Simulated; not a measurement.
**Cs and OH on Nb(110), hollow start, 2x2 cell: work function, bands and core levels**

Aim: how the adsorbate changes the work function, the valence spectrum and the core levels in Cs and OH on Nb(110), hollow start, 2x2 cell. Spin–orbit coupling is left out of the bands throughout.

Main program and level: unnamed code; DFT, PBE, plane-wave PAW, default files, scalar-relativistic.

Most raw output is cut from this account.

## 1. The structure

The cell holds 4 atoms: 4 Nb. Its edges and angles: a = 3.310 Å, b = 2.867 Å, c = 22.022 Å, α = 90.0°, β = 90.0°, γ = 54.7°. It derives from Nb. Vacuum lies along c.

## 2. The clean face

The clean face is the reference for what the added atoms change.

Input file input.yaml:

```yaml
crystal:
  lattice:
    - [3.31, 0.0, 0.0]
    - [1.655, 2.3405234457, 0.0]
    - [0.0, 0.0, 22.0215703372]
  atoms:
    - { symbol: Nb, position: [0.0, 0.0, 0.659424833] }
    - { symbol: Nb, position: [0.5, 0.0, 0.553141611] }
    - { symbol: Nb, position: [0.0, 0.0, 0.446858389] }
    - { symbol: Nb, position: [0.5, 0.0, 0.340575167] }
kpoints:
  mp_grid: { grid: [16, 16, 1] }
scf:
  occupations: { method: fermi_dirac, width: 0.05 }
  n_extra_bands: 12
hamiltonian:
  xc: pbe
  pseudopotentials: { kind: paw }
output:
  forces: true
  write_potential: true
  volumetric_format: []
  dos:
    projected: true
    de: 0.05
    e_range: [-30, 12]
    method: { smearing: { sigma: 0.1, scheme: gaussian } }
efield:
  axis: 3
  dipole_correction: true
relax:
  f_tol: 0.03
  max_steps: 50
  constraints: [{ sites: [2, 3] }]
```

Command:

```sh
$ dft run input.yaml --threads 8 --pin off --max-ram 20480MiB --backend cpu --events-out ev --progress --plain --runs-dir out
```

Run time: 10 s. Hardware: 8 threads of AMD EPYC 9B45 (Zen 5), shared host; peak memory 0.91 GiB.

Relaxation path:

```
step  energy less that of the first step (eV)  largest force component (eV/Å)
   1                                   0.0000                          0.4081
   2                                  -0.0008                          0.5159
   3                                  -0.0245                          0.0189
   4                                  -0.0245                          0.0187
```

The run keeps the 4 symmetry operations that it works with, so distortions that break them were not tested.

The atoms that moved most (Å):

```
atom     dx     dy      dz  length
 Nb1  0.000  0.000  -0.101   0.101
 Nb2  0.000  0.000   0.012   0.012
```

The relaxed structure:

```xyz
4
Lattice="3.3100 0.0000 0.0000 1.6550 2.3405 0.0000 0.0000 0.0000 22.0216" Properties=species:S:1:pos:R:3
Nb    0.0000    0.0000   14.4201
Nb    1.6550    0.0000   12.1932
Nb    0.0000    0.0000    9.8405
Nb    1.6550    0.0000    7.5000
```

This step gave:

```yaml
free_energy: -18207.1281 eV
energy_at_zero_smearing: -18207.1062 eV
smearing_term_ts: 0.04368 eV
fermi_energy: 5.103 eV
symmetry_operations: 4
zero_of_energy: Fermi level
share_of_occupied_states_in_no_projected_shell: 0.0074 of the occupied states in the window
dos_at_the_fermi_level: 5.204 states/eV/cell
work_function_upper_face: 4.479 eV
work_function_lower_face: 4.537 eV
```

The planar mean, electrostatic potential oscillates, so the rows of the table below give means over windows of 1 Å about each position, cut where the curve ends. Its maxima inside the range that stand out by 2 % of the span (Å: eV): 8.7: -0.996, 11.0: -0.981, 13.4: -2.06. Its minima: 7.5: -21.7, 9.8: -21.5, 12.2: -21.5, 14.4: -21.7.

From the Fermi level. Planar mean, electrostatic potential against z; means over each step:

```
z (Å)  planar mean, electrostatic potential (eV)
    0                                       4.51
    1                                       4.53
    2                                       4.54
    3                                       4.53
    4                                       4.51
    5                                       4.26
    6                                       2.00
    7                                      -12.7
    8                                      -12.5
    9                                      -6.14
   10                                      -17.5
   11                                      -3.47
   12                                      -17.2
   13                                      -7.12
   14                                      -14.1
   15                                      -11.1
   16                                       2.36
   17                                       4.25
   18                                       4.46
   19                                       4.48
   20                                       4.48
   21                                       4.48
```

Recipe: projected DOS times atomic cross section and asymmetry factor (unpolarised light, 45° from the beam), occupied states only, Fermi edge at 20 K, a Lorentzian width of 0.2 eV growing by 0 eV per eV of binding energy, and a resolution of 0.1 eV. Each atom is damped by exp[−depth/(λ cos θ)], θ = 0° from the normal, λ from the universal curve. Curves are cut 10 eV under the photon energy, above any shell that the free atom's threshold puts out of reach, or at the lower edge of the window: 11.2 eV at 21.2 eV, 30 eV at 150 eV, 30 eV at 1486.7 eV and 30 eV at 5950 eV. Matrix elements of the solid and inelastic losses aren't modelled, nor non-dipole terms, which matter above 3 keV.

Share of each shell in the spectrum's area (%), by photon energy:

```
shell  21.2 eV  150 eV  1486.7 eV  5950 eV
Nb 5s      0.1     1.9        2.5      7.1
Nb 4p      0.0    20.6       43.3     70.0
Nb 4d     99.9    77.4       54.1     22.6
```

The window's lower edge cuts through Nb 4p, so the shares at energies that reach it are artefacts of the cut.

Cross sections used, in Mb an electron:

```
shell  21.2 eV  150 eV  1486.7 eV  5950 eV
Nb 5s    0.024  0.0080     2.0e-4   1.3e-5
Nb 4p        -   0.057     0.0026   9.4e-5
Nb 4d      5.1   0.044     6.5e-4   5.9e-6
```

At the Fermi level the DOS is 5.20 states/eV a cell, and on the broadened curves Nb 4d holds 85 % of the total there.

## 3. Relaxation

System of this step: CsNb16HO. The cell holds 19 atoms: 1 Cs, 1 H, 1 O and 16 Nb. Cell: a = 6.620 Å, b = 5.733 Å, c = 24.672 Å, α = 90.0°, β = 90.0°, γ = 54.7°. It derives from Nb. How the cell was made: adsorbate; added: Cs; second: OH; site: hollow; coverage 0.25 monolayer; cell: 2x2; on one face. Regions: ad, 3 atoms (1 Cs, 1 H and 1 O); L1, 4 atoms (4 Nb); L2, 4 atoms (4 Nb); L3, 4 atoms (4 Nb); rest, 4 atoms (4 Nb). Vacuum lies along c.

The cut or typed positions aren't at rest, and spectra shift with geometry, so the relaxation comes first. 8 atoms are held to stand for the bulk. A dipole correction cancels the field between unlike faces.

Input file input.yaml:

```yaml
crystal:
  lattice:
    - [6.62, 0.0, 0.0]
    - [3.31, 4.6810468915, 0.0]
    - [0.0, 0.0, 24.6715703372]
  atoms:
    - { symbol: Cs, position: [0.188074808, 0.125, 0.696006379] }
    - { symbol: H, position: [0.773123437, 0.625, 0.667633641] }
    - { symbol: O, position: [0.690095876, 0.625, 0.635207655] }
    - { symbol: Nb, position: [0.0, 0.0, 0.5885953] }
    - { symbol: Nb, position: [0.5, 0.0, 0.5885953] }
    - { symbol: Nb, position: [0.0, 0.5, 0.5885953] }
    - { symbol: Nb, position: [0.5, 0.5, 0.5885953] }
    - { symbol: Nb, position: [0.75, 0.5, 0.493728073] }
    - { symbol: Nb, position: [0.25, 0.5, 0.493728073] }
    - { symbol: Nb, position: [0.75, 0.0, 0.493728073] }
    - { symbol: Nb, position: [0.25, 0.0, 0.493728073] }
    - { symbol: Nb, position: [0.0, 0.0, 0.398860847] }
    - { symbol: Nb, position: [0.5, 0.0, 0.398860847] }
    - { symbol: Nb, position: [0.0, 0.5, 0.398860847] }
    - { symbol: Nb, position: [0.5, 0.5, 0.398860847] }
    - { symbol: Nb, position: [0.75, 0.5, 0.303993621] }
    - { symbol: Nb, position: [0.25, 0.5, 0.303993621] }
    - { symbol: Nb, position: [0.75, 0.0, 0.303993621] }
    - { symbol: Nb, position: [0.25, 0.0, 0.303993621] }
kpoints:
  mp_grid: { grid: [6, 6, 1] }
scf:
  occupations: { method: fermi_dirac, width: 0.05 }
  n_extra_bands: 15
hamiltonian:
  xc: pbe
  pseudopotentials: { kind: paw }
output:
  forces: true
  write_potential: true
  volumetric_format: []
efield:
  axis: 3
  dipole_correction: true
relax:
  f_tol: 0.03
  max_steps: 45
  constraints: [{ sites: [11, 12, 13, 14, 15, 16, 17, 18] }]
```

Wall time 3.1 min (8 threads); peak memory 4.2 GiB.

The steps of the relaxation:

```
step  energy less that of the first step (eV)  largest force component (eV/Å)
   1                                   0.0000                          2.1459
   2                                  -0.9957                          1.1817
   3                                  -1.3116                          0.6272
   4                                  -1.4453                          0.3043
   5                                  -1.5072                          0.1948
   6                                  -1.5397                          0.1283
   7                                  -1.5667                          0.0894
   8                                  -1.5869                          0.0746
   9                                  -1.6047                          0.0675
  10                                  -1.6194                          0.0545
  11                                  -1.6304                          0.0564
  12                                  -1.6390                          0.0601
  13                                  -1.6452                          0.0482
  14                                  -1.6484                          0.0715
  15                                  -1.6495                          0.0764
  16                                  -1.6496                          0.0482
  17                                  -1.6497                          0.0152
  18                                  -1.6497                          0.0155
```

The atoms that moved most (Å):

```
atom      dx      dy      dz  length
 Cs1  -1.676  -1.319   0.864   2.301
  H2  -0.573  -0.075   0.358   0.679
  O3  -0.019  -0.050   0.184   0.192
 Nb4  -0.001  -0.062  -0.167   0.178
 Nb5  -0.001   0.053  -0.026   0.059
 Nb7  -0.044  -0.002  -0.014   0.047
 Nb6   0.042  -0.003  -0.015   0.044
 Nb9   0.000  -0.007  -0.031   0.032
```

Numbers from this step:

```
free energy               : -79084.9454 eV
energy at zero smearing   : -79084.8576 eV
smearing term TS          : 0.1755 eV
Fermi energy              : 5.736 eV
symmetry operations       : 1
work function, upper face : 1.919 eV
work function, lower face : 4.524 eV
```

The relaxation ends 87 meV an atom lower, with a largest force component of 0.015 eV/Å on the free atoms. Between step 2 and this run (19 atoms) the value for the work function, upper face moves from 4.48 eV to 1.92 eV (-57 %).

## 4. Bands by layer

The main run: bands along the zone's path, each state's share in the top and middle regions, the DOS and the planar potential. The cell holds 4 small cells, so the bands are unfolded.

Input file input.yaml:

```yaml
crystal:
  lattice:
    - [6.62, 0.0, 0.0]
    - [3.31, 4.6810468915, 0.0]
    - [0.0, 0.0, 24.6715703372]
  atoms:
    - { symbol: Cs, position: [0.0756881533, -0.1566764121, 0.7310367088] }
    - { symbol: H, position: [0.6946228187, 0.6089740009, 0.6821361454] }
    - { symbol: O, position: [0.6926140868, 0.6143718097, 0.6426758965] }
    - { symbol: Nb, position: [0.0064647119, -0.0133241881, 0.5818439174] }
    - { symbol: Nb, position: [0.4941916481, 0.0113192114, 0.5875576253] }
    - { symbol: Nb, position: [0.0066072298, 0.4994446959, 0.5879975606] }
    - { symbol: Nb, position: [0.4935714073, 0.4994967053, 0.5880098051] }
    - { symbol: Nb, position: [0.7495100357, 0.5008026253, 0.4946887228] }
    - { symbol: Nb, position: [0.2507045908, 0.4984842165, 0.4924747698] }
    - { symbol: Nb, position: [0.7491725642, 2.7161e-05, 0.4938259482] }
    - { symbol: Nb, position: [0.2506203985, 0.0001083558, 0.4938262007] }
    - { symbol: Nb, position: [0.0, 0.0, 0.398860847] }
    - { symbol: Nb, position: [0.5, 0.0, 0.398860847] }
    - { symbol: Nb, position: [0.0, 0.5, 0.398860847] }
    - { symbol: Nb, position: [0.5, 0.5, 0.398860847] }
    - { symbol: Nb, position: [0.75, 0.5, 0.303993621] }
    - { symbol: Nb, position: [0.25, 0.5, 0.303993621] }
    - { symbol: Nb, position: [0.75, 0.0, 0.303993621] }
    - { symbol: Nb, position: [0.25, 0.0, 0.303993621] }
kpoints:
  mp_grid: { grid: [8, 8, 1] }
scf:
  occupations: { method: fermi_dirac, width: 0.05 }
  n_extra_bands: 23
hamiltonian:
  xc: pbe
  pseudopotentials: { kind: paw }
output:
  forces: true
  write_potential: true
  volumetric_format: []
  dos:
    projected:
      site_lists:
        adsorbate: [0, 1, 2]
        layer_1: [3, 4, 5, 6]
        layer_2: [7, 8, 9, 10]
        layer_3: [11, 12, 13, 14]
        other_layers: [15, 16, 17, 18]
    de: 0.05
    e_range: [-30, 12]
    method: { smearing: { sigma: 0.15, scheme: gaussian } }
  eigenstates:
    kpoints:
      - [0.0, 0.0, 0.0]
      - [-0.125, 0.0, 0.0]
      - [-0.25, 0.0, 0.0]
      - [-0.375, 0.0, 0.0]
      - [0.5, 0.0, 0.0]
      - [0.375, 0.0, 0.0]
      # [... 26 more points ...]
      - [-0.14285714, 0.14285714, 0.0]
      - [-0.07142857, 0.07142857, 0.0]
    e_range: [-8.0, 4.0]
    unfold:
      supercell_matrix: [[2, 0, 0], [0, 2, 0], [0, 0, 1]]
      layers:
        axis: 3
        edges: [0.141864, 0.388099, 0.401819, 0.61524, 0.61534, 0.893165]
efield:
  axis: 3
  dipole_correction: true
```

Run time: 76 s. Hardware: 8 threads; peak memory 6.5 GiB.

This step gave:

- free energy: -79084.9074 eV
- energy at zero smearing: -79084.8131 eV
- smearing term TS: 0.1888 eV
- Fermi energy: 5.744 eV
- share of occupied states in no projected shell: 0.0079 of the occupied states in the window
- DOS at the Fermi level: 22.89 states/eV/cell
- work function, upper face: 1.933 eV
- work function, lower face: 4.534 eV

A(k,E), total over k along the path and E. Zero: Fermi level.

Ten even steps from '0' (0.0 eV⁻¹) to '9' (7.6 eV⁻¹), each cell a mean:
```
321412456733431231335523310233
111232235422011122221432111221
021134545620003014446211244210
422145688531131224666212412324
124565567212213456558944221331
014864444312201576444563235510
124544443343112554445543244231
886333310201388533331156544568
100000000321010000000023466421
122200001453212310000134565332
332220003344432231000324310323
343121023146534213003110000034
212113420201321211441110000002
000111012000000011001000000000
000011210000000010220100000000
000010010000000001001000000000
000002210000000000220000000000
000000000000000000000000000000
000000000000000000000000000000
000000000000000000000000000000
000000000000000000000000000000
000000000000000000000000000000
```
Columns: k along the path (Å⁻¹) from 0 to 5.89 (not evenly spaced); rows upwards: E (eV) from -7.7 to 1.71.

A(k,E), top over k along the path and E. Zero: Fermi level.

Ten even steps from '0' (0.00 eV⁻¹) to '9' (1.34 eV⁻¹), each cell a mean:
```
436544454643434644446442211224
124435533322121443653342122121
011633335421001363434532223210
111253256220011145225410111211
111145642100111115665211111111
001222133100001122113211001100
111247963111111125895210011111
112111100100011211110122111011
000000000000000000000000000000
000000000000000000000000000000
000000000000000000000000000000
000000000000000000000000000000
000000000000000000000000000000
000000000000000000000000000000
000000000000000000000000000000
000000000000000000000000000000
000000000000000000000000000000
223222222333322322222334443332
443333332234444333333333334444
000000000000000000000000000000
000000000000000000000000000000
000000000000000000000000000000
```
Columns: k along the path (Å⁻¹) from 0 to 5.89 (not evenly spaced); rows upwards: E (eV) from -7.7 to 1.71.

A(k,E), middle over k along the path and E. Zero: Fermi level.

Values in eV⁻¹, 12 rows by 16 columns, each cell a mean:
```
0.67 0.49 0.63 0.96 2.14 1.26 0.88 0.58 0.60 0.62 1.02 1.35 0.75 0.69 0.70 0.76
0.73 0.39 1.42 2.16 2.24 1.14 0.36 0.76 0.37 1.63 2.02 0.95 0.75 0.86 0.86 0.66
0.88 1.90 2.23 1.86 2.48 0.75 0.83 0.98 2.12 2.15 2.14 2.80 1.54 0.93 1.22 1.01
1.02 2.17 1.47 1.11 1.34 1.36 1.05 1.18 2.21 1.32 1.23 1.83 1.85 1.60 1.94 1.14
1.93 0.95 0.84 0.79 0.43 0.92 0.83 1.78 0.83 0.85 0.72 0.62 1.79 2.47 2.32 1.97
1.11 1.23 0.65 0.13 1.02 2.00 1.34 1.12 1.26 0.41 0.16 1.07 2.10 1.94 1.62 1.16
1.57 1.14 1.01 1.29 0.87 1.24 2.28 1.56 0.96 1.16 1.27 0.83 0.33 0.08 0.20 1.41
0.07 0.34 0.56 0.58 0.54 0.06 0.10 0.07 0.44 0.56 0.58 0.47 0.03 0.02 0.02 0.06
0.02 0.02 0.46 0.37 0.34 0.02 0.02 0.02 0.08 0.47 0.39 0.17 0.01 0.01 0.01 0.02
0.08 0.06 0.15 0.50 0.08 0.08 0.10 0.08 0.06 0.23 0.45 0.08 0.07 0.07 0.07 0.08
0.02 0.03 0.03 0.03 0.02 0.02 0.02 0.02 0.03 0.03 0.03 0.02 0.02 0.02 0.02 0.02
0.00 0.00 0.01 0.01 0.01 0.00 0.00 0.00 0.00 0.01 0.01 0.01 0.00 0.00 0.00 0.00
```
Columns: k along the path (Å⁻¹) from 0 to 5.89 (not evenly spaced); rows upwards: E (eV) from -7.7 to 1.71.

A(k,E), bottom over k along the path and E. Zero: Fermi level.

Values in eV⁻¹, 12 rows by 16 columns, each cell a mean:
```
0.68 0.37 0.44 0.73 1.48 1.17 0.69 0.56 0.48 0.42 0.77 1.15 1.01 0.40 0.52 0.83
0.52 0.29 0.92 1.14 1.51 1.12 0.24 0.61 0.19 1.04 1.13 0.58 0.45 1.33 1.24 0.52
0.47 1.43 1.66 1.73 2.05 0.51 0.64 0.53 1.61 1.67 1.90 2.12 1.10 0.68 0.87 0.51
0.62 1.50 1.17 0.79 0.68 0.76 0.51 0.77 1.58 1.02 0.83 1.13 1.49 1.11 1.17 0.64
1.07 0.32 0.24 0.25 0.17 0.61 0.50 0.96 0.23 0.25 0.22 0.24 1.01 1.53 1.45 1.15
0.98 0.82 0.30 0.03 0.54 1.25 1.04 0.97 0.77 0.17 0.04 0.59 1.00 0.77 0.66 0.97
0.70 0.67 0.63 0.67 0.57 0.53 1.08 0.70 0.63 0.66 0.67 0.55 0.13 0.03 0.07 0.60
0.03 0.15 0.46 0.57 0.37 0.02 0.04 0.03 0.21 0.51 0.57 0.28 0.01 0.01 0.01 0.02
0.01 0.01 0.24 0.22 0.17 0.01 0.01 0.01 0.04 0.25 0.23 0.09 0.01 0.01 0.01 0.01
0.00 0.01 0.05 0.23 0.01 0.00 0.01 0.00 0.01 0.10 0.21 0.01 0.00 0.00 0.00 0.00
0.00 0.00 0.01 0.01 0.00 0.00 0.00 0.00 0.00 0.01 0.01 0.00 0.00 0.00 0.00 0.00
0.00 0.00 0.00 0.00 0.00 0.00 0.00 0.00 0.00 0.00 0.00 0.00 0.00 0.00 0.00 0.00
```
Columns: k along the path (Å⁻¹) from 0 to 5.89 (not evenly spaced); rows upwards: E (eV) from -7.7 to 1.71.

[end of part 1 of 3]

[Logs are printed without paths, hosts, clocks, repeated set-up lines and the standing remarks that a program may print on its own settings, such as how far it seeks lower states.]

[Hosts, paths, dates, database ids (printed as entryN), source tags and the programs' standing remarks are cut or masked in the printed files.]

[Maps of the electrostatic potential energy from the program leave out the sawtooth potential of an applied field or a dipole correction, so their vacuum need not be flat; work functions include it.]
